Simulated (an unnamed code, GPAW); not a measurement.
# Cutoff, mesh and smearing for a 8-layer slab of Fe(100), part 2 of 3

Wanted: a convergence study on the slab a 8-layer slab of Fe(100).

GPAW 26.7.0 and the unnamed code; unnamed-code plane waves; slab in vacuum with a dipole correction, relaxation (the session's first sound run).

So far, upper work function (eV): step 2 (relaxing the atoms) 3.88.

### 3. The slab's potential

The work function is the vacuum plateau of the electrostatic potential less the Fermi level; a dipole layer lets the two faces have plateaus of their own.

This step: GPAW, PAW setups; slab in vacuum (GPAW 26.7.0).

Contents of run.py:

```python
import json
import numpy as np
from ase import Atoms
from gpaw import GPAW, PW

slab = Atoms(
    ['Fe', 'Fe', 'Fe', 'Fe', 'Fe', 'Fe', 'Fe', 'Fe'],
    positions=[
        [1.43500, 1.43500, 7.00000],
        [0.00000, 0.00000, 8.43500],
        [1.43500, 1.43500, 9.87000],
        [0.00000, 0.00000, 11.30500],
        [1.43500, 1.43500, 12.69149],
        [0.00000, 0.00000, 14.09497],
        [1.43500, 1.43500, 15.52933],
        [0.00000, 0.00000, 16.88078]],
    cell=[[2.87, 0.0, 0.0], [0.0, 2.87, 0.0], [0.0, 0.0, 24.045]],
    pbc=[True, True, False],
    magmoms=[2.5, 2.5, 2.5, 2.5, 2.5, 2.5, 2.5, 2.5])

slab.calc = GPAW(mode=PW(400), xc='PBE', kpts={'size': (11, 11, 1), 'gamma': True},
                 occupations={'name': 'fermi-dirac', 'width': 0.1}, nbands='140%',
                 convergence={'density': 1e-05}, maxiter=200,
                 poissonsolver={'dipolelayer': 'xy'},
                 symmetry={'tolerance': 1e-3}, txt='slab.txt')
result = {}
energy = slab.get_potential_energy()
fermi = slab.calc.get_fermi_level()
v = slab.calc.get_electrostatic_potential().mean((0, 1)) - fermi
n = slab.calc.get_pseudo_density().mean((0, 1))
L = slab.cell[2, 2]
z = np.arange(len(v)) * L / len(v)
low, high = slab.positions[:, 2].min(), slab.positions[:, 2].max()
below, above = np.interp([low - 4.8, high + 4.8], z, v)
slopes = [np.interp(x, z, np.gradient(v, z)) for x in (low - 4.8, high + 4.8)]
eps = np.array([[slab.calc.get_eigenvalues(k, s) for k in range(len(slab.calc.get_ibz_k_points()))]
                for s in range(slab.calc.get_number_of_spins())]) - fermi
top, bottom = eps[eps < 0].max(), eps[eps > 0].min()
dipole = slab.get_dipole_moment()[2]
print(f'energy {energy:.4f} eV, Fermi level {fermi:.4f} eV, dipole {dipole:.5f} e A')
print(f'potential 4.8 A off the faces, from the Fermi level: lower {below:.4f} eV, upper {above:.4f} eV')
print(f'slope of the potential there: lower {slopes[0]:.5f}, upper {slopes[1]:.5f} eV/A')
print(f'nearest levels on the mesh: {top:.4f} and {bottom:.4f} eV')
print('magnetic moment', round(slab.get_magnetic_moment(), 3))
result.update(energy=energy, fermi=fermi, dipole=dipole, below=below, above=above, slopes=slopes, edges=[top, bottom],
              z=z.tolist(), v=v.tolist(), n=n.tolist(), positions=slab.positions.tolist(),
              forces=slab.get_forces(apply_constraint=False).tolist(), moments=slab.get_magnetic_moments().tolist())
json.dump(result, open('result.json', 'w'))
```

Launch:

```console
$ OMP_NUM_THREADS=1 OPENBLAS_NUM_THREADS=1 python run.py
```

The program printed:

```text
energy -68.6737 eV, Fermi level 2.7236 eV, dipole -0.00128 e A
potential 4.8 A off the faces, from the Fermi level: lower 3.8814 eV, upper 3.8889 eV
slope of the potential there: lower -0.00098, upper 0.00093 eV/A
nearest levels on the mesh: -0.0085 and 0.0024 eV
magnetic moment 20.054
```

This step gave:

```yaml
dipole_along_the_normal: -0.001283 e·Å
levels_nearest_the_fermi_level_on_the_mesh: -0.008544, 0.002364 eV from the Fermi level
upper_work_function: 3.889 eV
lower_work_function: 3.881 eV
site_moments: 2.942, 2.403, 2.421, 2.281, 2.230, 2.396, 2.319, 2.904 μB
sum_of_the_site_moments: 19.89 μB
```

The electrostatic potential energy of an electron (without an applied field's), less the Fermi level, planar mean oscillates, so the rows of the table below give means over windows of 1.4 Å about each position, cut where the curve ends. Its maxima inside the range that stand out by 2 % of the span (Å: eV): 7.7: -5.42, 9.1: -5.33, 10.6: -5.30, 12.0: -5.90, 13.4: -5.71, 14.8: -5.33, 16.2: -6.60. Its minima: 7.0: -14.6, 8.5: -14.4, 9.9: -14.5, 11.3: -14.4, 12.7: -14.5, 14.1: -14.5, 15.6: -14.6, 16.9: -14.7.

Table of electrostatic potential energy of an electron (without an applied field's), less the Fermi level, planar mean by z; means over each step:

z (Å), electrostatic potential energy of an electron (without an applied field's), less the Fermi level, planar mean (eV) and a bar from the least value:
```
     0.70        3.9 ##############################
     2.10        3.9 ##############################
     3.50        3.9 ##############################
     4.90        3.5 #############################
     6.30       -4.0 ##############
     7.70       -9.7 ##
     9.10       -9.6 ##
    10.50       -9.5 ##
    11.90      -10.0 #
    13.30       -9.9 ##
    14.70       -9.6 ##
    16.10      -10.6 
    17.50       -4.9 ############
    18.90        3.5 #############################
    20.30        3.9 ##############################
    21.70        3.9 ##############################
    23.10        3.9 ##############################
```

The pseudo valence density, planar mean oscillates, so the rows of the table below give means over windows of 1 Å about each position, cut where the curve ends. Its maxima inside the range that stand out by 2 % of the span (Å: e/Å³): 7.1: 0.992, 8.4: 1.02, 9.9: 1.05, 11.4: 1.02, 12.7: 1.05, 14.2: 1.02, 15.5: 1.02, 17.0: 0.993. Its minima: 7.7: 0.430, 9.2: 0.433, 10.5: 0.432, 12.0: 0.454, 13.3: 0.452, 14.8: 0.428, 16.3: 0.486.

Table of pseudo valence density, planar mean by z; means over each step:

```csv
z (Å),"pseudo valence density, planar mean (e/Å³)"
3,1.0e-4
4,0.00105
5,0.0112
6,0.131
7,0.727
8,0.649
9,0.600
10,0.755
11,0.706
12,0.610
13,0.715
14,0.765
15,0.615
16,0.671
17,0.707
18,0.0962
19,0.00823
20,7.8e-4
21,7.6e-5
```

Site moment by atom:

```csv
atom,site moment (μB)
Fe1,2.94
Fe2,2.40
Fe3,2.42
Fe4,2.28
Fe5,2.23
Fe6,2.40
Fe7,2.32
Fe8,2.90
```

Force by atom:

```csv
atom,x (eV/Å),y (eV/Å),z (eV/Å),size
Fe1,0.000,0.000,0.309,0.309
Fe2,0.000,0.000,-0.302,0.302
Fe3,0.000,0.000,0.056,0.056
Fe4,0.000,0.000,-0.203,0.203
Fe5,0.000,0.000,0.019,0.019
Fe6,0.000,0.000,-0.001,0.001
Fe7,0.000,0.000,-0.003,0.003
Fe8,0.000,0.000,0.126,0.126
```

The potential is flat to 9.8e-4 eV/Å where it is read, so the vacuum is wide enough. The geometry is the other program's minimum; here the largest force on a free atom is 0.13 eV/Å.

### 4. Cutoff 200

The cutoff limits how sharply the smooth valence waves can vary, which tells mostly near the atoms.

Edit run.py of step 3 so:

```diff
@@ -20,3 +20,3 @@
 
-slab.calc = GPAW(mode=PW(400), xc='PBE', kpts={'size': (11, 11, 1), 'gamma': True},
+slab.calc = GPAW(mode=PW(200), xc='PBE', kpts={'size': (11, 11, 1), 'gamma': True},
                  occupations={'name': 'fermi-dirac', 'width': 0.1}, nbands='140%',
```

The program printed:

```text
energy -55.6070 eV, Fermi level 2.6641 eV, dipole -0.00247 e A
potential 4.8 A off the faces, from the Fermi level: lower 3.9861 eV, upper 3.9706 eV
slope of the potential there: lower -0.01787, upper 0.01469 eV/A
nearest levels on the mesh: -0.0144 and 0.0085 eV
magnetic moment 20.311
```

The run finished. A setting was moved off its sound value on purpose, so it serves as a test and not as the result.

The fault put into the input: a cutoff under that of the base run: the energy of the cell lies 13 eV from the base value (ecut = 200).

The two runs compared:

```csv
quantity,this run,sound run,difference
upper work function (eV),3.9706,3.8889,0.0817
lower work function (eV),3.9861,3.8814,0.105
sum of the site moments (μB),20.171,19.895,0.276
```

The two runs differ clearly in the lower work function: 3.99 eV against 3.88 eV.

### 5. Cutoff 300

The cutoff limits how sharply the smooth valence waves can vary, which tells mostly near the atoms.

Edit run.py of step 4 so:

```diff
@@ -20,3 +20,3 @@
 
-slab.calc = GPAW(mode=PW(200), xc='PBE', kpts={'size': (11, 11, 1), 'gamma': True},
+slab.calc = GPAW(mode=PW(300), xc='PBE', kpts={'size': (11, 11, 1), 'gamma': True},
                  occupations={'name': 'fermi-dirac', 'width': 0.1}, nbands='140%',
```

The program printed:

```text
energy -67.6140 eV, Fermi level 2.7319 eV, dipole -0.00095 e A
potential 4.8 A off the faces, from the Fermi level: lower 3.8865 eV, upper 3.8960 eV
slope of the potential there: lower 0.00013, upper 0.00129 eV/A
nearest levels on the mesh: -0.0074 and 0.0062 eV
magnetic moment 19.953
```

The run finished. A setting was moved off its sound value on purpose, so it serves as a test and not as the result.

The fault put into the input: a cutoff under that of the base run: the energy of the cell lies 1.1 eV from the base value (ecut = 300).

The two runs compared:

```csv
quantity,this run,sound run,difference
upper work function (eV),3.8960,3.8889,0.00711
lower work function (eV),3.8865,3.8814,0.00506
sum of the site moments (μB),19.739,19.895,-0.156
```

### 6. Cutoff 700: ecut = 700

The cutoff limits how sharply the smooth valence waves can vary, which tells mostly near the atoms.

Edit run.py of step 5 so:

```diff
@@ -20,3 +20,3 @@
 
-slab.calc = GPAW(mode=PW(300), xc='PBE', kpts={'size': (11, 11, 1), 'gamma': True},
+slab.calc = GPAW(mode=PW(700), xc='PBE', kpts={'size': (11, 11, 1), 'gamma': True},
                  occupations={'name': 'fermi-dirac', 'width': 0.1}, nbands='140%',
```

The program printed:

```text
energy -69.6765 eV, Fermi level 2.7213 eV, dipole -0.00129 e A
potential 4.8 A off the faces, from the Fermi level: lower 3.8774 eV, upper 3.8848 eV
slope of the potential there: lower -0.00076, upper 0.00067 eV/A
nearest levels on the mesh: -0.0011 and 0.0054 eV
magnetic moment 20.046
```

This step gave:

* dipole along the normal: -0.001287 e·Å
* levels nearest the Fermi level on the mesh: -0.001054, 0.005437 eV from the Fermi level
* upper work function: 3.885 eV
* lower work function: 3.877 eV
* site moments: 2.944, 2.405, 2.422, 2.282, 2.231, 2.397, 2.321, 2.906 μB
* sum of the site moments: 19.91 μB

The electrostatic potential energy of an electron (without an applied field's), less the Fermi level, planar mean oscillates, so the rows of the table below give means over windows of 1.39 Å about each position, cut where the curve ends. Its maxima inside the range that stand out by 2 % of the span (Å: eV): 7.7: -5.45, 9.2: -5.30, 10.6: -5.29, 12.0: -5.90, 13.4: -5.70, 14.8: -5.32, 16.2: -6.60. Its minima: 7.0: -14.6, 8.4: -14.5, 9.9: -14.4, 11.3: -14.4, 12.7: -14.5, 14.1: -14.5, 15.5: -14.7, 16.8: -14.6.

The electrostatic potential energy of an electron (without an applied field's), less the Fermi level, planar mean by z; means over each step:

z (Å), electrostatic potential energy of an electron (without an applied field's), less the Fermi level, planar mean (eV) and a bar from the least value:
```
     0.69        3.9 ##############################
     2.08        3.9 ##############################
     3.48        3.9 ##############################
     4.87        3.6 #############################
     6.26       -3.4 ###############
     7.65       -9.6 ##
     9.04       -9.5 ##
    10.43       -9.5 ##
    11.82      -10.0 #
    13.21       -9.9 #
    14.60       -9.6 ##
    15.99      -10.5 
    17.38       -6.3 #########
    18.77        3.3 #############################
    20.16        3.9 ##############################
    21.55        3.9 ##############################
    22.94        3.9 ##############################
```

The pseudo valence density, planar mean oscillates, so the rows of the table below give means over windows of 1 Å about each position, cut where the curve ends. Its maxima inside the range that stand out by 2 % of the span (Å: e/Å³): 7.0: 1.02, 8.5: 1.02, 9.8: 1.03, 11.3: 1.05, 12.8: 1.03, 14.1: 1.05, 15.5: 1.05, 16.8: 1.03. Its minima: 7.7: 0.429, 9.2: 0.427, 10.6: 0.429, 11.9: 0.457, 13.4: 0.444, 14.9: 0.434, 16.2: 0.474.

Table of pseudo valence density, planar mean by z; means over each step:

```csv
z (Å),"pseudo valence density, planar mean (e/Å³)"
3,1.0e-4
4,0.00105
5,0.0109
6,0.127
7,0.732
8,0.652
9,0.590
10,0.762
11,0.711
12,0.602
13,0.718
14,0.770
15,0.612
16,0.667
17,0.715
18,0.0912
19,0.00808
20,7.7e-4
21,7.3e-5
```

Force by atom:

```csv
atom,x (eV/Å),y (eV/Å),z (eV/Å),size
Fe1,0.000,0.000,0.315,0.315
Fe2,0.000,0.000,-0.301,0.301
Fe3,0.000,0.000,0.056,0.056
Fe4,0.000,0.000,-0.208,0.208
Fe5,0.000,0.000,0.021,0.021
Fe6,0.000,0.000,0.000,0.000
Fe7,0.000,0.000,-0.009,0.009
Fe8,0.000,0.000,0.126,0.126
```

The upper face's work function is 3.885 eV, against 3.889 eV in the first plane-wave PBE run at this geometry.

### 7. K mesh 4×4

The mesh in the plane samples the bands: a metal's Fermi level needs it dense, and band edges must lie on it.

Edit run.py of step 6 so:

```diff
@@ -20,3 +20,3 @@
 
-slab.calc = GPAW(mode=PW(700), xc='PBE', kpts={'size': (11, 11, 1), 'gamma': True},
+slab.calc = GPAW(mode=PW(400), xc='PBE', kpts={'size': (4, 4, 1), 'gamma': True},
                  occupations={'name': 'fermi-dirac', 'width': 0.1}, nbands='140%',
```

The program printed:

```text
energy -68.4509 eV, Fermi level 2.7746 eV, dipole -0.00106 e A
potential 4.8 A off the faces, from the Fermi level: lower 3.8818 eV, upper 3.8843 eV
slope of the potential there: lower -0.00101, upper 0.00097 eV/A
nearest levels on the mesh: -0.0274 and 0.0060 eV
magnetic moment 19.34
```

The run finished with changed settings (kpts = [4, 4]); it serves as a test.

Side by side:

```csv
quantity,this run,sound run,difference
upper work function (eV),3.8843,3.8889,-0.00459
lower work function (eV),3.8818,3.8814,4.1e-4
sum of the site moments (μB),19.301,19.895,-0.594
```

### 8. K mesh 7×7

The mesh in the plane samples the bands: a metal's Fermi level needs it dense, and band edges must lie on it.

Edit run.py of step 7 so:

```diff
@@ -20,3 +20,3 @@
 
-slab.calc = GPAW(mode=PW(400), xc='PBE', kpts={'size': (4, 4, 1), 'gamma': True},
+slab.calc = GPAW(mode=PW(400), xc='PBE', kpts={'size': (7, 7, 1), 'gamma': True},
                  occupations={'name': 'fermi-dirac', 'width': 0.1}, nbands='140%',
```

The program printed:

```text
energy -68.6950 eV, Fermi level 2.7227 eV, dipole -0.00125 e A
potential 4.8 A off the faces, from the Fermi level: lower 3.8704 eV, upper 3.8771 eV
slope of the potential there: lower -0.00097, upper 0.00092 eV/A
nearest levels on the mesh: -0.0010 and 0.0021 eV
magnetic moment 20.099
```

The run finished with changed settings (kpts = [7, 7]); it serves as a test.

Side by side:

```csv
quantity,this run,sound run,difference
upper work function (eV),3.8771,3.8889,-0.0118
lower work function (eV),3.8704,3.8814,-0.0110
sum of the site moments (μB),19.916,19.895,0.0217
```

### 9. K mesh 16×16: kpts = [16, 16]

The mesh in the plane samples the bands: a metal's Fermi level needs it dense, and band edges must lie on it.

Edit run.py of step 8 so:

```diff
@@ -20,3 +20,3 @@
 
-slab.calc = GPAW(mode=PW(400), xc='PBE', kpts={'size': (7, 7, 1), 'gamma': True},
+slab.calc = GPAW(mode=PW(400), xc='PBE', kpts={'size': (16, 16, 1), 'gamma': True},
                  occupations={'name': 'fermi-dirac', 'width': 0.1}, nbands='140%',
```

The program printed:

```text
energy -68.6744 eV, Fermi level 2.7231 eV, dipole -0.00130 e A
potential 4.8 A off the faces, from the Fermi level: lower 3.8837 eV, upper 3.8915 eV
slope of the potential there: lower -0.00098, upper 0.00093 eV/A
nearest levels on the mesh: -0.0015 and 0.0013 eV
magnetic moment 20.021
```

This step gave:

* dipole along the normal: -0.001296 e·Å
* levels nearest the Fermi level on the mesh: -0.001513, 0.001262 eV from the Fermi level
* upper work function: 3.892 eV
* lower work function: 3.884 eV
* site moments: 2.940, 2.396, 2.418, 2.279, 2.228, 2.393, 2.313, 2.902 μB
* sum of the site moments: 19.87 μB

The electrostatic potential energy of an electron (without an applied field's), less the Fermi level, planar mean oscillates, so the rows of the table below give means over windows of 1.4 Å about each position, cut where the curve ends. Its maxima inside the range that stand out by 2 % of the span (Å: eV): 7.7: -5.42, 9.1: -5.33, 10.6: -5.30, 12.0: -5.91, 13.4: -5.71, 14.8: -5.33, 16.2: -6.60. Its minima: 7.0: -14.6, 8.5: -14.4, 9.9: -14.5, 11.3: -14.4, 12.7: -14.5, 14.1: -14.5, 15.6: -14.6, 16.9: -14.7.

The electrostatic potential energy of an electron (without an applied field's), less the Fermi level, planar mean by z; means over each step:

```csv
z (Å),"electrostatic potential energy of an electron (without an applied field's), less the Fermi level, planar mean (eV)"
0.70,3.88
2.10,3.88
3.50,3.87
4.90,3.54
6.30,-3.95
7.70,-9.67
9.10,-9.56
10.50,-9.51
11.90,-10.0
13.30,-9.89
14.70,-9.61
16.10,-10.6
17.50,-4.90
18.90,3.49
20.30,3.88
21.70,3.89
23.10,3.89
```

The upper face's work function is 3.892 eV, against 3.889 eV in the first plane-wave PBE run at this geometry.

(Part 2 of 3 ends here.)

[Logs are printed without paths, hosts, clocks, repeated set-up lines and the standing remarks that a program may print on its own settings, such as how far it seeks lower states.]

[Hosts, paths, dates, database ids (printed as entryN), source tags and the programs' standing remarks are cut or masked in the printed files.]
